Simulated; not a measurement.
# Quasiparticle gap of AsP (honeycomb bilayer)

How far does one-shot GW move the PBE gap of AsP (honeycomb bilayer)?

Program: an electronic-structure code. Level of theory: PBE, then G0W0 on it, plane waves, PAW. Results are calculated unless marked as measured.

### 1. The structure

The cell holds 4 atoms: 2 P and 2 As. Cell: a = 3.440 Å, b = 3.440 Å, c = 39.100 Å, α = 90.0°, β = 90.0°, γ = 120.0°. Regions: layer 1 (PAs-hc), 2 atoms (1 P and 1 As); layer 2 (PAs-hc), 2 atoms (1 P and 1 As). Vacuum lies along c.

The start is a generated structure, not a measured one. At the settings of the band run the largest force is still 0.11 eV/Å. The default PAW set here is soft_2. Its files were made with PBE. The Coulomb interaction is cut off across the vacuum.

### 2. Relaxing the structure

Gaps follow bond lengths, so the structure is brought to rest first.

This step: DFT, PBE-D3(BJ), plane waves, PAW.

File input.yaml:

```yaml
crystal:
  lattice:
    - [3.44, 0.0, 0.0]
    - [-1.72, 2.979127389, 0.0]
    - [0.0, 0.0, 39.1]
  atoms:
    - { symbol: P, position: [0.3333333333, 0.6666666667, 0.4578005116] }
    - { symbol: As, position: [0.6666666667, 0.3333333333, 0.4240409208] }
    - { symbol: P, position: [0.3333333333, 0.6666666667, 0.5759590792] }
    - { symbol: As, position: [0.6666666667, 0.3333333333, 0.5421994884] }
  periodic: [true, true, false]
kpoints:
  mp_grid: { grid: [9, 9, 1] }
hamiltonian:
  xc: pbe
  dispersion: d3bj
scf:
  occupations: { method: fermi_dirac, width: 0.02 }
relax:
  f_tol: 0.01
  max_steps: 100
  cell: {}
```

Started as:

```bash
> dft run input.yaml --threads 4 --pin off --max-ram 17510MiB --backend cpu --events-out ev --progress --plain --runs-dir out
```

Numbers of over 12 decimals in the logs are rounded to 6 here.

Log:

```text
Engine: dft, aarch64-unknown-linux-gnu
Pseudopotentials: kind: paw
Pseudopotential: P, paw, valence charge 5, recommended cutoff 420 eV (normal), P.paw
Pseudopotential: As, paw, valence charge 15, recommended cutoff 420 eV (normal), As.paw
Functional definition: PBE
  parameter kappa = 0.804
  parameter beta = 0.066725
  exchange = pbe_x(kappa = kappa, mu = beta*pi^2/3)
  correlation = pbe_c(beta = beta)
Crystal: 4 atoms, lattice volume = 400.705 Å³
Basis set: ecut = 420 eV, 7799 PW (Γ), exchange–correlation on 48×48×540 points (8 copies of the dense FFT grid, shifted against one another)
Bands: 24, of which v1, the nominal top of the filled ones, is band 20 counted from 1 (19 counted from 0)
Symmetry: 6 space group operations
Space group: P3m1 (ITA 156), of the structure as read, at distance tolerance 7.4e-5 Å
k-points: 12 of 81 (time reversal used)
Non-local potential: P, projectors of the file, l = 0: 2, l = 1: 2, l = 2: 2
Non-local potential: As, projectors of the file, l = 0: 2, l = 1: 2, l = 2: 3, l = 3: 1
PAW form: soft (Blöchl's): semilocal exchange-correlation on the pseudo side does not see the compensation charge
PAW one-centre angular grid: P, 110 points (default); XC on 64 Gauss nodes
PAW one-centre angular grid: As, 590 points (default); XC on 64 Gauss nodes
Initial density: superposition of atomic densities (neutral atoms: chi_scale 0, normalization atom), corrected by the library's trained network
Initial wavefunctions: pseudopotential atomic-orbital guess
Functional: x = pbe(κ = 0.804, μ = 0.219515), c = pbe(β = 0.066725)
SCF iter   1: F=—  HF=-11224.473505 eV  |F-HF|=—  |Δ(HF+E_count)|=         —  Δρ=1.18e-3  dr2=1.11e-1  ethr=1.77e-3  ⟨swp⟩=12.6  Hψ=1923  notcnv=0
preconditioner: auto → Resta (q_TF=auto, 1.858 Å⁻¹)  ε∞=2.0  [insulator: Δε(μ)=1.068 eV  Ē_g=8.502 eV  σ=0.020 eV  W_gap=1.00  n_scr=22 (ndim 8)  ℏωp=8.3 eV  f_vac=0.744  D(μ)=0.00/eV (n_scr^D=0)  ε∞_Penn≈2.0  vacuum switching on, ρ_ref=5.2e-3 e/Å³]
SCF iter   2: F=—  HF=-11224.478700 eV  |F-HF|=—  |Δ(HF+E_count)|=   5.20e-3  Δρ=2.20e-3  dr2=1.85e-1  ethr=2.77e-4  ⟨swp⟩=4.0  Hψ=592  notcnv=0
SCF iter   3: F=—  HF=-11224.459517 eV  |F-HF|=—  |Δ(HF+E_count)|=   1.92e-2  Δρ=6.69e-4  dr2=4.51e-3  ethr=2.77e-4  ⟨swp⟩=3.3  Hψ=496  notcnv=0
SCF iter   4: F=—  HF=-11224.459048 eV  |F-HF|=—  |Δ(HF+E_count)|=   4.70e-4  Δρ=2.17e-4  dr2=7.87e-4  ethr=1.13e-5  ⟨swp⟩=2.8  Hψ=580  notcnv=0
SCF iter   5: F=—  HF=-11224.459143 eV  |F-HF|=—  |Δ(HF+E_count)|=   9.56e-5  Δρ=1.68e-4  dr2=4.01e-4  ethr=1.97e-6  ⟨swp⟩=2.8  Hψ=481  notcnv=0
SCF iter   6: F=—  HF=-11224.459128 eV  |F-HF|=—  |Δ(HF+E_count)|=   1.50e-5  Δρ=8.57e-5  dr2=5.32e-5  ethr=1.00e-6  ⟨swp⟩=2.1  Hψ=341  notcnv=0
SCF iter   7: F=—  HF=-11224.459106 eV  |F-HF|=—  |Δ(HF+E_count)|=   2.26e-5  Δρ=2.49e-5  dr2=5.27e-6  ethr=1.33e-7  ⟨swp⟩=2.2  Hψ=418  notcnv=0
SCF iter   8: F=—  HF=-11224.459107 eV  |F-HF|=—  |Δ(HF+E_count)|=   1.64e-6  Δρ=4.94e-6  dr2=1.91e-7  ethr=1.32e-8  ⟨swp⟩=2.7  Hψ=445  notcnv=0
SCF iter   9: F=-11224.459107 eV  HF=-11224.459107 eV  |F-HF|=1.24e-8  |Δ(HF+E_count)|=   7.24e-8  Δρ=1.04e-6  dr2=7.21e-9  ethr=2.50e-10  ⟨swp⟩=6.5  Hψ=1308  notcnv=0
SCF 1 converged in 9 iterations: F = -11224.459107 eV  dr2 = 7.21e-9
  greatest PAW one-centre occupation: 0.999 electrons in one spin orbital (limit 2), on the As atom at site 3 (counted from 0), in its partial waves of l = 2
relax step   1: F+E_penalty+E_count = -11224.45910748 eV  Δ(F+E_penalty+E_count) = +0.000e0 eV  max|allowed force component| = 4.874e-2 eV/Å  Δτ_max = 0.0000 Å  P = -0.664 N/m  Ω = 400.705 Å³  fix = [c, alpha, beta]  reactions: c +0.000 N/m  (9 SCF iters, dr2 threshold 1.00e-7 eV, accepted)
[...]
relax step   2: F+E_penalty+E_count = -11224.46658731 eV  Δ(F+E_penalty+E_count) = -7.480e-3 eV  max|allowed force component| = 1.679e-1 eV/Å  Δτ_max = 0.1910 Å  P = +0.220 N/m  Ω = 396.644 Å³  energy of the carried Pulay correction = +1.094e-4 eV  fix = [c, alpha, beta]  reactions: c +0.000 N/m  (8 SCF iters, dr2 threshold 4.00e-7 eV, accepted)
[...]
relax step   3: F+E_penalty+E_count = -11224.47058182 eV  Δ(F+E_penalty+E_count) = -3.995e-3 eV  max|allowed force component| = 2.623e-2 eV/Å  Δτ_max = 0.0846 Å  P = -0.059 N/m  Ω = 398.269 Å³  energy of the carried Pulay correction = +6.551e-5 eV  fix = [c, alpha, beta]  reactions: c -0.000 N/m  (7 SCF iters, dr2 threshold 4.00e-7 eV, accepted)
[...]
relax step   4: F+E_penalty+E_count = -11224.47101674 eV  Δ(F+E_penalty+E_count) = -4.349e-4 eV  max|allowed force component| = 4.073e-3 eV/Å  Δτ_max = 0.0204 Å  P = -0.012 N/m  Ω = 398.122 Å³  energy of the carried Pulay correction = +6.947e-5 eV  fix = [c, alpha, beta]  reactions: c -0.000 N/m  (7 SCF iters, dr2 threshold 4.30e-8 eV, accepted)
[...]
relax step   5: F+E_penalty+E_count = -11224.47094856 eV  Δ(F+E_penalty+E_count) = +6.818e-5 eV  max|allowed force component| = 4.072e-3 eV/Å  Δτ_max = 0.0000 Å  P = -0.013 N/m  Ω = 398.122 Å³  fix = [c, alpha, beta]  reactions: c -0.000 N/m  stress off target by 1.30e-2 N/m on what of the cell is left free  SCF on the basis re-selected at this cell (its energy is not comparable with the rows above)  (7 SCF iters)
basis re-selected at this cell: Δ(F+E_penalty+E_count) = +6.818e-5 eV, ΔP = -0.001 N/m vs the last step (what re-selecting the basis moved, of the pressure what is left beyond the Pulay correction that the steps carried, after the strain that the cell walked since its last selection, with what the two solves' SCF thresholds leave and, on support functions, any second-order correction that the steps lacked; it is no m [...]
SCF converged after 7 iterations
Free energy (F): -11224.470949 eV
Harris-Foulkes:  -11224.470949 eV  (|F-HF|=1.06e-10)
Internal energy: -11224.470949 eV  (E = F + TS)
E sigma→0 (E₀):  -11224.470949 eV
Fermi energy:    -4.719781 eV
--- Per-component energies (eV) ---
  E_band       = -1035.397537
  E_kinetic    = 342.931247
  E_local      = -105473.012030  (includes V_loc(G=0)·N_el)
  E_nonlocal   = -1272.756693
  E_hartree    = 52597.439555
  E_xc         = -279.724774
  E_vxc        = -277.596109  (∫ρ·V_xc dr)
  E_paw        = -4808.337231  (= ΣΔE_a)
  E_vpaw       = 450.157107  (= ΣTr[D̂ρ^β])
  E_aug_tail   = 0.000023  (compensation charges beyond the density's cutoff)
  E_ewald      = 47670.095744
  E_disp       = -1.106789  (pairwise vdW)
  E_smearing   = -0.000000  (= −TS)
  E_closure    = 0.000000  (closes the sum)
  Σ components = -11224.470949   (vs F -11224.470949, Δ=0.00e0)
--- Forces (eV/Å), atoms counted from 1 ---
  atom   1  P     -0.00000000    -0.00000000     0.00383098
  atom   2  As     0.00000000     0.00000000    -0.00103419
  atom   3  P      0.00000000    -0.00000000     0.00127493
  atom   4  As     0.00000000     0.00000000    -0.00407160
  max |Σ_I F_I| component: 1.12e-7 eV/Å
--- 2D stress c σ (N/m, compression-positive) ---
       -0.012984      -0.000000       0.000000
       -0.000000      -0.012984       0.000000
        0.000000       0.000000      -0.000000
  P = ½ c Tr σ = -0.0130 N/m
--- Relaxed structure (4 steps of the walk, 4 accepted, 1 SCFs on fresh bases) ---
  F+E_penalty+E_count = -11224.47094856 eV   max|allowed force component| = 4.072e-3 eV/Å   (the final SCF, on the basis selected at the relaxed cell)
  cell:  # Å, volume = 398.1221 Å³
    - [3.428897, 0.0, 0]
    - [-1.714448, 2.969512, 0]
    - [0, 0, 39.1]
  atoms:
    - { symbol: P, position: [0.333333, 0.666667, 0.461046] }
    - { symbol: As, position: [0.666667, 0.333333, 0.427227] }
    - { symbol: P, position: [0.333333, 0.666667, 0.572769] }
    - { symbol: As, position: [0.666667, 0.333333, 0.538958] }
```

The job ended after 11 s (4 threads of Arm Neoverse V2, shared host; peak memory 0.63 GiB; 39 s of CPU time).

Step by step:

```
step  energy less that of the first step (eV)  largest force component (eV/Å)  volume (Å³)
   1                                   0.0000                          0.0487       400.70
   2                                  -0.0075                          0.1679       396.64
   3                                  -0.0115                          0.0262       398.27
   4                                  -0.0119                          0.0041       398.12
  5*                                  -0.0118                          0.0041       398.12
```

Relaxation steps marked * repeat the geometry before them on a plane-wave basis chosen anew for their cell, so energy and pressure can jump there.

Forces are held to the 6 operations that the run works with; a distortion that breaks them can't arise in this run.

```
cell as run  before  after  change
      a (Å)   3.440  3.429  -0.3 %
      b (Å)   3.440  3.429  -0.3 %
```

The atoms that moved most (Å, along periodic axes as changes of fractional coordinates times the final cell, across vacuum about the mean position):

```
atom     dx     dy      dz  length
  P1  0.000  0.000   0.127   0.127
 As4  0.000  0.000  -0.127   0.127
  P3  0.000  0.000  -0.125   0.125
 As2  0.000  0.000   0.125   0.125
```

The relaxed structure:

```xyz
4
Lattice="3.4289 0.0000 0.0000 -1.7144 2.9695 0.0000 0.0000 0.0000 39.1000" Properties=species:S:1:pos:R:3
P     0.0000    1.9797   18.0269
As    1.7144    0.9898   16.7046
P     0.0000    1.9797   22.3953
As    1.7144    0.9898   21.0733
```

### 3. Bands along the symmetry lines

Levels along a band path, at the cheap level, show where the edges lie and whether the meshes to come will hold them.

This step: DFT, PBE, plane waves, PAW.

The cell differs from the one that the last finished run ended in (c 39.100 → 34.600 Å).

File input.yaml:

```yaml
crystal:
  lattice:
    - [3.4288969082, 0.0, 0.0]
    - [-1.7144484541, 2.9695118294, 0.0]
    - [0.0, 0.0, 34.6]
  atoms:
    - { symbol: P, position: [0.3333333333, 0.6666666667, 0.4559815714] }
    - { symbol: As, position: [0.6666666667, 0.3333333333, 0.417764162] }
    - { symbol: P, position: [0.3333333333, 0.6666666667, 0.582235838] }
    - { symbol: As, position: [0.6666666667, 0.3333333333, 0.5440271961] }
  periodic: [true, true, false]
kpoints:
  mp_grid: { grid: [6, 6, 1] }
  band_path:
    path:
      - [0, 0, 0]
      - [0.5, 0, 0]
      - [0.3333333333333, 0.3333333333333, 0]
      - [0, 0, 0]
    npoints: 10
hamiltonian:
  xc: pbe
scf:
  occupations: { method: fermi_dirac, width: 0.02 }
  n_extra_bands: 5
output:
  eigenvalues: true
  forces: true
  stress: true
  write_density: true
  write_potential: true
  elf: true
  volumetric_format: npy
```

Log:

```text
[...]
Crystal: 4 atoms, lattice volume = 352.302 Å³
Basis set: ecut = 420 eV, 6859 PW (Γ), exchange–correlation on 48×48×480 points (8 copies of the dense FFT grid, shifted against one another)
Bands: 25, of which v1, the nominal top of the filled ones, is band 20 counted from 1 (19 counted from 0)
Symmetry: 6 space group operations
[...]
k-points: 7 of 36 (time reversal used)
[...]
SCF iter   1: F=—  HF=-11223.333936 eV  |F-HF|=—  |Δ(HF+E_count)|=         —  Δρ=1.31e-3  dr2=1.23e-1  ethr=1.77e-3  ⟨swp⟩=13.0  Hψ=1243  notcnv=0
[...]
SCF iter   9: F=-11223.319890 eV  HF=-11223.319890 eV  |F-HF|=1.01e-8  |Δ(HF+E_count)|=   7.42e-8  Δρ=1.45e-6  dr2=1.09e-8  ethr=2.50e-10  ⟨swp⟩=19.7  Hψ=1751  notcnv=0
SCF 1 converged in 9 iterations: F = -11223.319890 eV  dr2 = 1.09e-8
[...]
NSCF: frozen V_eff on 31 k-points
SCF converged after 9 iterations
Free energy (F): -11223.319890 eV
[...]
Internal energy: -11223.319890 eV  (E = F + TS)
E sigma→0 (E₀):  -11223.319890 eV
Fermi energy:    -4.736040 eV
[...]
--- Forces (eV/Å), atoms counted from 1 ---
  atom   1  P      0.00000000     0.00000000    -0.09193073
  atom   2  As     0.00000000     0.00000000    -0.06616764
  atom   3  P      0.00000000     0.00000000     0.05160455
  atom   4  As     0.00000000     0.00000000     0.10645930
  max |Σ_I F_I| component: 3.45e-5 eV/Å
--- 2D stress c σ (N/m, compression-positive) ---
        2.025516       0.000000       0.000000
        0.000000       2.025516       0.000000
        0.000000       0.000000       0.000000
  P = ½ c Tr σ = 2.0255 N/m
--- Band table (eV; the first three rows and the last of 7) ---
  k-point 0: bands = [... 16 lower, -5.9523, -5.5582, -5.5582, -5.2029, -3.0719, -2.4619, -2.1789, -2.1789, ... 1 higher]
  k-point 1: bands = [... 16 lower, -6.7025, -6.6836, -6.2866, -5.1499, -3.3337, -2.8352, -1.4564 (-1.4563°), -1.1346, ... 1 higher]
  k-point 2: bands = [... 16 lower, -7.6320, -7.2329, -6.5653, -6.1746, -4.3211, -3.4178, -2.0130, -1.1501, ... 1 higher]
  k-point 6: bands = [... 16 lower, -8.1706, -8.1479, -7.3116, -7.2155, -4.2897, -3.1713, -1.4712, -1.3114, ... 1 higher]
  ° read free of the cell's end (the report's vacuum.weakly_bound_levels)
```

The job ended after 3.8 s (4 threads; peak memory 0.62 GiB).

Numbers from this step:

* filled bands: 20
* gap: 0.7667 eV
* valence top at: k = (0.067, 0.067, 0.000)
* conduction bottom at: k = (0.350, 0.000, 0.000)
* least direct gap: 1.542 eV
* cell height: 34.6 Å
* thickness between outer atoms: 5.691 Å
* ionisation potential (top face): 5.534 eV
* electron affinity (top face): 4.767 eV

The gap is indirect, with the least direct gap 0.78 eV higher.

Electronic bands along the path, in eV, zero at the top of the highest nominally filled band:

```
  point  band 17  band 18  band 19  band 20  band 21  band 22  band 23  band 24
      Γ    -0.85    -0.46    -0.46    -0.10     2.03     2.64     2.92     2.92
halfway    -2.11    -1.71    -1.39    -0.42     1.13     1.81     3.80     3.92
      M    -2.89    -2.62    -2.49    -1.81     1.11     1.47     2.35     3.47
halfway    -3.61    -2.83    -2.58    -1.78     1.75     2.27     3.01     3.53
      K    -3.07    -3.05    -2.21    -2.12     0.81     1.93     3.63     3.79
halfway    -3.31    -2.91    -1.29    -0.49     2.29     2.75     3.06     3.55
      Γ    -0.85    -0.46    -0.46    -0.10     2.03     2.64     2.92     2.92
```

Electrostatic potential energy in the ca plane at fractional y = 0.333, with atoms of As within 0.2 Å of it. With pseudopotentials it is smooth inside the atoms' cores, unlike the true potential.

Ten even steps from '0' (-21 eV) to '9' (0 eV), each cell a mean:
```
99999999999999999862013678899862013678899999
99999999999999999721540478999721640478999999
99999999999999998616991278998616992278999999
99999999999999999714980378999714981378999999
99999999999999999840101578899840101578999999
99999999999999999875345667899875445667899999
99999999999999999988776556789988776556899999
99999999999999999988876545789998876545799999
99999999999999999887666656889987666666899999
```
Columns run along c (16.0 Å, from fractional 0.21 to 0.67 of the cell; values clipped at the 3rd and 97th percentile), rows up along a (3.4 Å). Atoms in or near the plane, at fractional coordinates: As at (0.42, 0.67), As at (0.54, 0.67).

Valence density in the ca plane at fractional y = 0.333, with atoms of As within 0.2 Å of it. It is the smooth field of the valence electrons, not physical close to the nuclei.

Ten steps, logarithmic in the rise over the least value, from '0' (0 e/Å³) to '9' (26 e/Å³), each cell a mean:
```
00000000000000000012222111000012222111000000
00000000000000000125763110000125763210000000
00000000000000000137995210000137995210000000
00000000000000000136984210000136984210000000
00000000000000000123442110000123442110000000
00000000000000000011222111000011222111000000
00000000000000000000111111100000111111100000
00000000000000000000011111100000011111100000
00000000000000000001111111000001111111000000
```
Columns run along c (16.0 Å, from fractional 0.21 to 0.67 of the cell), rows up along a (3.4 Å). Atoms in or near the plane, at fractional coordinates: As at (0.42, 0.67), As at (0.54, 0.67).

(Continued in part 2 of 2.)

[Paths, hosts, dates, memory and timing lines, banners, echoed tables and standing remarks are left out of the program output.]

[Logs are printed without paths, hosts, clocks, repeated set-up lines and the standing remarks that a program may print on its own settings, such as how far it seeks lower states.]

[Runs of the session that timed out or met a known fault of the program may be left out.]

[Cells called generated may have been cut or substituted from an entry of the Crystallography Open Database or the Materials Project.]

[Hosts, paths, dates, database ids (printed as entryN), source tags and the programs' standing remarks are cut or masked in the printed files.]
